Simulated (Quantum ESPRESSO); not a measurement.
# puckered GeS, 1 layer, stepped through strain along the first axis, part 4 of 7

What law, if any, do the results for puckered GeS, 1 layer follow against strain along the first axis?

Quantum ESPRESSO 7.5; plane-wave DFT, PBE, GBRV ultrasoft pseudopotentials.

So far. Step 2 (Variable-cell relaxation of the reference):  The last row is no step: it is a fresh SCF in the final cell with a new plane-wave basis, -0 meV from the row before. Step 3 (Relaxation with pw.x, -4 %): The relaxation lowers the energy by 7 meV an atom.

## (6) Band structure, -4 %

Bands along a path place the edges.

m0.bands.in reads:

```
&control
  prefix = 'm0.bands'
  outdir = './out'
  pseudo_dir = './pseudo'
  calculation = 'bands'
/
&system
  ibrav = 0
  nat = 4
  ntyp = 2
  ecutwfc = 40
  ecutrho = 200
  occupations = 'smearing'
  smearing = 'fd'
  degauss = 0.002
  nbnd = 26
/
&electrons
  conv_thr = 1e-07
  mixing_beta = 0.4
  electron_maxstep = 120
  mixing_mode = 'plain'
/
ATOMIC_SPECIES
  Ge  72.6300  ge_pbe_v1.4.uspp.F.UPF
  S   32.0600  s_pbe_v1.4.uspp.F.UPF
CELL_PARAMETERS angstrom
  4.33403351520000 0.00000000000000 0.00000000000000
  0.00000000000000 3.64039301200000 0.00000000000000
  0.00000000000000 0.00000000000000 17.44000000000000
ATOMIC_POSITIONS crystal
  Ge  0.059361432300 0.000000000000 0.426722394600
  S   0.440638567700 0.500000000000 0.437743567900
  S   0.940638567700 0.000000000000 0.562256432100
  Ge  0.559361432300 0.500000000000 0.573277605400
K_POINTS crystal_b
5
  0.0000000000 0.0000000000 0.0000000000 12
  0.5000000000 0.0000000000 0.0000000000 12
  0.5000000000 0.5000000000 0.0000000000 12
  0.0000000000 0.5000000000 0.0000000000 12
  0.0000000000 0.0000000000 0.0000000000 1
```

Started as:

```bash
> cp -r out/m0.scf.save out/m0.bands.save
> cp out/m0.scf.xml out/m0.bands.xml
> OMP_NUM_THREADS=1 mpirun -n 4 pw.x -nk 4 -in m0.bands.in > m0.bands.out
```

Log:

```text
[banner, memory and clock lines left out]
Program PWSCF v.7.5 starts

          URL

     Atomic positions and unit cell read from directory:
     ./out/m0.bands.save/

     Message from routine setup:
     using ibrav=0 with symmetry is DISCOURAGED, use correct ibrav instead

     G-vector sticks info

     bravais-lattice index     =            0
     lattice parameter (alat)  =       8.1901  a.u.
     unit-cell volume          =    1856.8791 (a.u.)^3
     number of atoms/cell      =            4
     number of atomic types    =            2
     number of electrons       =        40.00
     number of Kohn-Sham states=           26
     kinetic-energy cutoff     =      40.0000  Ry
     charge density cutoff     =     200.0000  Ry
     Exchange-correlation=  SLA  PW   PBX  PBC
                           (   1   4   3   4   0   0   0)

     celldm(1)=   8.190136  celldm(2)=   0.000000  celldm(3)=   0.000000
     celldm(4)=   0.000000  celldm(5)=   0.000000  celldm(6)=   0.000000

     crystal axes: (cart. coord. in units of alat)
               a(1) = (   1.000000   0.000000   0.000000 )
               a(2) = (   0.000000   0.839955   0.000000 )
               a(3) = (   0.000000   0.000000   4.023965 )

     reciprocal axes: (cart. coord. in units 2 pi/alat)
               b(1) = (  1.000000  0.000000  0.000000 )
               b(2) = (  0.000000  1.190540  0.000000 )
               b(3) = (  0.000000  0.000000  0.248511 )

     PseudoPot. # 1 for Ge read from file:
     ./pseudo/ge_pbe_v1.4.uspp.F.UPF
     Pseudo is Ultrasoft + core correction, Zval = 14.0
     Generated by new atomic code, or converted to UPF format
     Using radial grid of  873 points,  6 beta functions with:
                l(1) =   0
                l(2) =   0
                l(3) =   1
                l(4) =   1
                l(5) =   2
                l(6) =   2
     Q(r) pseudized with  8 coefficients,  rinner =    1.400   1.400   1.400
                                                       1.400   1.400

     PseudoPot. # 2 for S  read from file:
     ./pseudo/s_pbe_v1.4.uspp.F.UPF
     Pseudo is Ultrasoft + core correction, Zval =  6.0
     Generated by new atomic code, or converted to UPF format
     Using radial grid of  907 points,  6 beta functions with:
                l(1) =   0
                l(2) =   0
                l(3) =   1
                l(4) =   1
                l(5) =   2
                l(6) =   2
     Q(r) pseudized with  8 coefficients,  rinner =    1.300   1.300   1.300
                                                       1.300   1.300

     atomic species   valence    mass     pseudopotential
     Ge               14.00    72.63000     Ge( 1.00)
     S                 6.00    32.06000     S ( 1.00)

      4 Sym. Ops. (no inversion) found ( 2 have fractional translation)

   Cartesian axes

     site n.     atom                  positions (alat units)
         1        Ge     tau(   1) = (   0.0593614   0.0000000   1.7171161  )
         2        S      tau(   2) = (   0.4406386   0.4199775   1.7614649  )
         3        S      tau(   3) = (   0.9406386   0.0000000   2.2625003  )
         4        Ge     tau(   4) = (   0.5593614   0.4199775   2.3068491  )

     number of k points=    49  Fermi-Dirac smearing, width (Ry)=  0.0020
                       cart. coord. in units 2pi/alat
        k(    1) = (   0.0000000   0.0000000   0.0000000), wk =   0.0408163
        k(    2) = (   0.0416667   0.0000000   0.0000000), wk =   0.0408163
        k(    3) = (   0.0833333   0.0000000   0.0000000), wk =   0.0408163
        k(    4) = (   0.1250000   0.0000000   0.0000000), wk =   0.0408163
        k(    5) = (   0.1666667   0.0000000   0.0000000), wk =   0.0408163
        k(    6) = (   0.2083333   0.0000000   0.0000000), wk =   0.0408163
        k(    7) = (   0.2500000   0.0000000   0.0000000), wk =   0.0408163
        k(    8) = (   0.2916667   0.0000000   0.0000000), wk =   0.0408163
        k(    9) = (   0.3333333   0.0000000   0.0000000), wk =   0.0408163
        k(   10) = (   0.3750000   0.0000000   0.0000000), wk =   0.0408163
        k(   11) = (   0.4166667   0.0000000   0.0000000), wk =   0.0408163
        k(   12) = (   0.4583333   0.0000000   0.0000000), wk =   0.0408163
        k(   13) = (   0.5000000   0.0000000   0.0000000), wk =   0.0408163
        k(   14) = (   0.5000000   0.0496058   0.0000000), wk =   0.0408163
        k(   15) = (   0.5000000   0.0992117   0.0000000), wk =   0.0408163
        k(   16) = (   0.5000000   0.1488175   0.0000000), wk =   0.0408163
        k(   17) = (   0.5000000   0.1984233   0.0000000), wk =   0.0408163
        k(   18) = (   0.5000000   0.2480292   0.0000000), wk =   0.0408163
        k(   19) = (   0.5000000   0.2976350   0.0000000), wk =   0.0408163
        k(   20) = (   0.5000000   0.3472408   0.0000000), wk =   0.0408163
        k(   21) = (   0.5000000   0.3968467   0.0000000), wk =   0.0408163
        k(   22) = (   0.5000000   0.4464525   0.0000000), wk =   0.0408163
        k(   23) = (   0.5000000   0.4960583   0.0000000), wk =   0.0408163
        k(   24) = (   0.5000000   0.5456642   0.0000000), wk =   0.0408163
        k(   25) = (   0.5000000   0.5952700   0.0000000), wk =   0.0408163
        k(   26) = (   0.4583333   0.5952700   0.0000000), wk =   0.0408163
        k(   27) = (   0.4166667   0.5952700   0.0000000), wk =   0.0408163
        k(   28) = (   0.3750000   0.5952700   0.0000000), wk =   0.0408163
        k(   29) = (   0.3333333   0.5952700   0.0000000), wk =   0.0408163
        k(   30) = (   0.2916667   0.5952700   0.0000000), wk =   0.0408163
        k(   31) = (   0.2500000   0.5952700   0.0000000), wk =   0.0408163
        k(   32) = (   0.2083333   0.5952700   0.0000000), wk =   0.0408163
        k(   33) = (   0.1666667   0.5952700   0.0000000), wk =   0.0408163
        k(   34) = (   0.1250000   0.5952700   0.0000000), wk =   0.0408163
        k(   35) = (   0.0833333   0.5952700   0.0000000), wk =   0.0408163
        k(   36) = (   0.0416667   0.5952700   0.0000000), wk =   0.0408163
        k(   37) = (   0.0000000   0.5952700   0.0000000), wk =   0.0408163
        k(   38) = (   0.0000000   0.5456642   0.0000000), wk =   0.0408163
        k(   39) = (   0.0000000   0.4960583   0.0000000), wk =   0.0408163
        k(   40) = (   0.0000000   0.4464525   0.0000000), wk =   0.0408163
        k(   41) = (   0.0000000   0.3968467   0.0000000), wk =   0.0408163
        k(   42) = (   0.0000000   0.3472408   0.0000000), wk =   0.0408163
        k(   43) = (   0.0000000   0.2976350   0.0000000), wk =   0.0408163
        k(   44) = (   0.0000000   0.2480292   0.0000000), wk =   0.0408163
[...]
4.8446   4.8446

          k = 0.5000 0.5457 0.0000 (  7964 PWs)   bands (ev):

   -25.4641 -25.4641 -25.4462 -25.4462 -25.4211 -25.4211 -25.4138 -25.4138
   -25.3942 -25.3942 -13.6226 -13.6226  -8.8721  -8.8721  -5.7968  -5.7968
    -4.8978  -4.8978  -2.6227  -2.6227   2.2873   2.2873   3.5660   3.5660
     4.7894   4.7894

          k = 0.5000 0.5953 0.0000 (  7972 PWs)   bands (ev):

   -25.4642 -25.4642 -25.4460 -25.4460 -25.4211 -25.4211 -25.4138 -25.4138
   -25.3941 -25.3941 -13.6055 -13.6055  -8.8852  -8.8852  -5.7522  -5.7522
    -4.9917  -4.9917  -2.6188  -2.6188   2.2824   2.2824   3.6065   3.6065
     4.7630   4.7630

          k = 0.4583 0.5953 0.0000 (  7984 PWs)   bands (ev):

   -25.4642 -25.4642 -25.4460 -25.4460 -25.4211 -25.4211 -25.4138 -25.4138
   -25.3941 -25.3941 -13.6096 -13.6096  -8.8906  -8.8906  -5.7443  -5.7443
    -4.9584  -4.9584  -2.6178  -2.6178   2.2759   2.2759   3.5414   3.5414
     4.7625   4.7625

          k = 0.4167 0.5953 0.0000 (  7968 PWs)   bands (ev):

   -25.4641 -25.4641 -25.4460 -25.4460 -25.4212 -25.4212 -25.4139 -25.4139
   -25.3941 -25.3941 -13.6216 -13.6216  -8.9064  -8.9064  -5.7165  -5.7165
    -4.8646  -4.8646  -2.6138  -2.6138   2.2504   2.2504   3.3672   3.3672
     4.7450   4.7450

          k = 0.3750 0.5953 0.0000 (  7968 PWs)   bands (ev):

   -25.4639 -25.4639 -25.4460 -25.4460 -25.4212 -25.4212 -25.4140 -25.4140
   -25.3941 -25.3941 -13.6404 -13.6404  -8.9319  -8.9319  -5.6606  -5.6606
    -4.7244  -4.7244  -2.6040  -2.6040   2.1844   2.1844   3.1359   3.1359
     4.6693   4.6693

          k = 0.3333 0.5953 0.0000 (  7960 PWs)   bands (ev):

   -25.4637 -25.4637 -25.4459 -25.4459 -25.4213 -25.4213 -25.4141 -25.4141
   -25.3941 -25.3941 -13.6647 -13.6647  -8.9655  -8.9655  -5.5704  -5.5704
    -4.5544  -4.5544  -2.5841  -2.5841   2.0390   2.0390   2.9172   2.9172
     4.4728   4.4728

          k = 0.2917 0.5953 0.0000 (  7946 PWs)   bands (ev):

   -25.4635 -25.4635 -25.4459 -25.4459 -25.4214 -25.4214 -25.4142 -25.4142
   -25.3941 -25.3941 -13.6924 -13.6924  -9.0048  -9.0048  -5.4446  -5.4446
    -4.3707  -4.3707  -2.5489  -2.5489   1.7880   1.7880   2.7653   2.7653
     4.1325   4.1325

          k = 0.2500 0.5953 0.0000 (  7952 PWs)   bands (ev):

   -25.4632 -25.4632 -25.4459 -25.4459 -25.4215 -25.4215 -25.4143 -25.4143
   -25.3941 -25.3941 -13.7216 -13.7216  -9.0470  -9.0470  -5.2869  -5.2869
    -4.1886  -4.1886  -2.4943  -2.4943   1.4645   1.4645   2.6749   2.6749
     3.7018   3.7018

          k = 0.2083 0.5953 0.0000 (  7950 PWs)   bands (ev):

   -25.4630 -25.4630 -25.4459 -25.4459 -25.4216 -25.4216 -25.4144 -25.4144
   -25.3941 -25.3941 -13.7503 -13.7503  -9.0890  -9.0890  -5.1057  -5.1057
    -4.0204  -4.0204  -2.4214  -2.4214   1.1288   1.1288   2.6150   2.6150
     3.2343   3.2343

          k = 0.1667 0.5953 0.0000 (  7946 PWs)   bands (ev):

   -25.4627 -25.4627 -25.4459 -25.4459 -25.4217 -25.4217 -25.4146 -25.4146
   -25.3941 -25.3941 -13.7765 -13.7765  -9.1277  -9.1277  -4.9144  -4.9144
    -3.8723  -3.8723  -2.3414  -2.3414   0.8336   0.8336   2.5569   2.5569
     2.7738   2.7738

          k = 0.1250 0.5953 0.0000 (  7932 PWs)   bands (ev):

   -25.4625 -25.4625 -25.4459 -25.4459 -25.4218 -25.4218 -25.4146 -25.4146
   -25.3941 -25.3941 -13.7986 -13.7986  -9.1605  -9.1605  -4.7316  -4.7316
    -3.7440  -3.7440  -2.2769  -2.2769   0.6242   0.6242   2.2730   2.2730
     2.5664   2.5664

          k = 0.0833 0.5953 0.0000 (  7934 PWs)   bands (ev):

   -25.4623 -25.4623 -25.4459 -25.4459 -25.4218 -25.4218 -25.4147 -25.4147
   -25.3942 -25.3942 -13.8154 -13.8154  -9.1855  -9.1855  -4.5802  -4.5802
    -3.6334  -3.6334  -2.2499  -2.2499   0.5316   0.5316   1.8684   1.8684
     2.5332   2.5332

          k = 0.0417 0.5953 0.0000 (  7952 PWs)   bands (ev):

   -25.4622 -25.4622 -25.4459 -25.4459 -25.4219 -25.4219 -25.4148 -25.4148
   -25.3942 -25.3942 -13.8259 -13.8259  -9.2010  -9.2010  -4.4811  -4.4811
    -3.5494  -3.5494  -2.2572  -2.2572   0.5450   0.5450   1.5475   1.5475
     2.5165   2.5165

          k = 0.0000 0.5953 0.0000 (  7966 PWs)   bands (ev):

   -25.4622 -25.4622 -25.4459 -25.4459 -25.4219 -25.4219 -25.4148 -25.4148
   -25.3942 -25.3942 -13.8294 -13.8294  -9.2063  -9.2063  -4.4469  -4.4469
    -3.5162  -3.5162  -2.2668  -2.2668   0.5774   0.5774   1.4128   1.4128
     2.5110   2.5110

          k = 0.0000 0.5457 0.0000 (  7962 PWs)   bands (ev):

   -25.4621 -25.4621 -25.4464 -25.4457 -25.4225 -25.4213 -25.4149 -25.4145
   -25.3946 -25.3938 -14.0093 -13.6734  -9.3733  -8.9786  -4.4903  -4.4698
    -3.5759  -3.4650  -2.2820  -2.2158   0.4127   0.7996   1.2901   1.6422
     2.2074   2.8244

          k = 0.0000 0.4961 0.0000 (  7968 PWs)   bands (ev):

   -25.4618 -25.4617 -25.4473 -25.4458 -25.4231 -25.4208 -25.4150 -25.4140
   -25.3952 -25.3937 -14.2021 -13.5516  -9.4717  -8.7008  -4.5766  -4.5573
    -3.6659  -3.4132  -2.2381  -2.1648   0.3213   1.0665   1.2903   1.8768
     2.0041   3.1317

          k = 0.0000 0.4465 0.0000 (  7966 PWs)   bands (ev):

   -25.4612 -25.4612 -25.4485 -25.4464 -25.4237 -25.4203 -25.4148 -25.4134
   -25.3960 -25.3936 -14.3979 -13.4709  -9.4990  -8.3847  -4.6874  -4.6755
    -3.7919  -3.3703  -2.1435  -2.1395   0.3248   1.3377   1.4105   1.6806
     2.3515   3.4102

          k = 0.0000 0.3968 0.0000 (  7944 PWs)   bands (ev):

   -25.4606 -25.4604 -25.4497 -25.4473 -25.4244 -25.4198 -25.4146 -25.4126
   -25.3968 -25.3937 -14.5884 -13.4323  -9.4609  -8.0425  -4.8368  -4.7629
    -3.9400  -3.3444  -2.1667  -2.0083   0.4385   1.3173   1.6317   1.7988
     2.7711   3.6161

          k = 0.0000 0.3472 0.0000 (  7936 PWs)   bands (ev):

   -25.4601 -25.4595 -25.4510 -25.4484 -25.4250 -25.4194 -25.4143 -25.4118
   -25.3977 -25.3939 -14.7675 -13.4303  -9.3713  -7.6876  -4.9885  -4.8233
    -4.0919  -3.3327  -2.2314  -1.8679   0.6596   1.1189   1.9245   2.1289
     3.2116   3.6776

          k = 0.0000 0.2976 0.0000 (  7918 PWs)   bands (ev):

   -25.4598 -25.4586 -25.4521 -25.4498 -25.4256 -25.4190 -25.4139 -25.4109
   -25.3985 -25.3941 -14.9300 -13.4550  -9.2498  -7.3349  -5.1313  -4.8492
    -4.2307  -3.3243  -2.3238  -1.7352   0.9319   0.9683   2.2518   2.4436
     3.5922   3.6363

          k = 0.0000 0.2480 0.0000 (  7934 PWs)   bands (ev):

   -25.4600 -25.4576 -25.4526 -25.4512 -25.4262 -25.4188 -25.4135 -25.4100
   -25.3993 -25.3943 -15.0726 -13.4954  -9.1174  -7.0013  -5.2576  -4.8443
    -4.3390  -3.3063  -2.4281  -1.6207   0.7719   1.3356   2.5644   2.6415
     3.4580   3.9814

          k = 0.0000 0.1984 0.0000 (  7920 PWs)   bands (ev):

   -25.4606 -25.4567 -25.4527 -25.4525 -25.4267 -25.4185 -25.4131 -25.4091
   -25.4000 -25.3945 -15.1923 -13.5412  -8.9923  -6.7052  -5.3622  -4.8296
    -4.3938  -3.2682  -2.5325  -1.5294   0.6417   1.7265   2.5986   2.7994
     3.3382   4.0891

          k = 0.0000 0.1488 0.0000 (  7914 PWs)   bands (ev):

   -25.4614 -25.4560 -25.4537 -25.4524 -25.4271 -25.4184 -25.4127 -25.4084
   -25.4005 -25.3947 -15.2872 -13.5844  -8.8876  -6.4644  -5.4411  -4.8336
    -4.3761  -3.2058  -2.6299  -1.4626   0.5416   2.0898   2.3385   2.9139
     3.2565   3.9637

          k = 0.0000 0.0992 0.0000 (  7898 PWs)   bands (ev):

   -25.4622 -25.4554 -25.4546 -25.4520 -25.4274 -25.4183 -25.4124 -25.4079
   -25.4009 -25.3949 -15.3560 -13.6191  -8.8106  -6.2921  -5.4927  -4.8570
    -4.3078  -3.1244  -2.7177  -1.4186   0.4712   2.0311   2.3399   2.9631
     3.2197   3.8739

          k = 0.0000 0.0496 0.0000 (  7887 PWs)   bands (ev):

   -25.4627 -25.4554 -25.4549 -25.4518 -25.4276 -25.4182 -25.4122 -25.4075
   -25.4012 -25.3950 -15.3976 -13.6414  -8.7641  -6.1920  -5.5192  -4.8795
    -4.2393  -3.0404  -2.7936  -1.3943   0.4294   1.8037   2.4215   2.9955
     3.2630   3.8197

          k = 0.0000 0.0000 0.0000 (  7911 PWs)   bands (ev):

   -25.4629 -25.4556 -25.4548 -25.4517 -25.4277 -25.4182 -25.4122 -25.4074
   -25.4013 -25.3950 -15.4115 -13.6491  -8.7487  -6.1598  -5.5268  -4.8882
    -4.2114  -2.9946  -2.8340  -1.3866   0.4156   1.7211   2.4270   2.9986
     3.3120   3.8017

     XML data file, pseudopotentials, collected wavefunctions

                                        0.00s GPU  (     559 calls)
```

The job ended after 39 s (4 MPI ranks of Arm Neoverse V1, shared host; peak memory 0.4 GiB; 2.6 min of CPU time).

Numbers from this step:

```
conduction bottom, on the run's zero : 0.3213 eV
gap by band count                    : 1.519 eV
```

Band numbers count within the set of bands kept for display. The electronic bands at the labelled points (eV, zero at the highest filled level of the SCF mesh; v1 is the highest filled band, c1 the lowest empty one):

```csv
point,v4,v3,v2,v1,c1,c2,c3,c4
Γ,-3.01,-1.80,-1.64,-0.19,1.61,2.92,3.62,4.20
halfway,-2.70,-1.66,-0.84,-0.56,2.17,2.51,3.18,3.73
X,-2.06,-2.06,-0.38,-0.38,2.28,2.28,3.56,3.56
halfway,-2.63,-2.63,-1.08,-1.08,3.21,3.21,4.14,4.14
S,-3.79,-3.79,-1.42,-1.42,3.48,3.48,4.80,4.80
halfway,-2.99,-2.99,-1.30,-1.30,2.66,2.66,3.87,3.87
Y,-2.32,-2.32,-1.07,-1.07,1.78,1.78,2.61,2.61
halfway,-3.03,-2.13,-1.13,-0.54,2.13,2.17,3.45,3.64
Γ,-3.01,-1.80,-1.64,-0.19,1.61,2.92,3.62,4.20
```

Along this path the valence top lies near X and the conduction bottom near Y.

(Part 4 of 7 ends here.)

[Logs are printed without paths, hosts, clocks, repeated set-up lines and the standing remarks that a program may print on its own settings, such as how far it seeks lower states.]

[Hosts, paths, dates, database ids (printed as entryN), source tags and the programs' standing remarks are cut or masked in the printed files.]

[Maps of the electrostatic potential energy from the unnamed code leave out the sawtooth potential of an applied field or a dipole correction, so their vacuum need not be flat; planar profiles and work functions include it.]
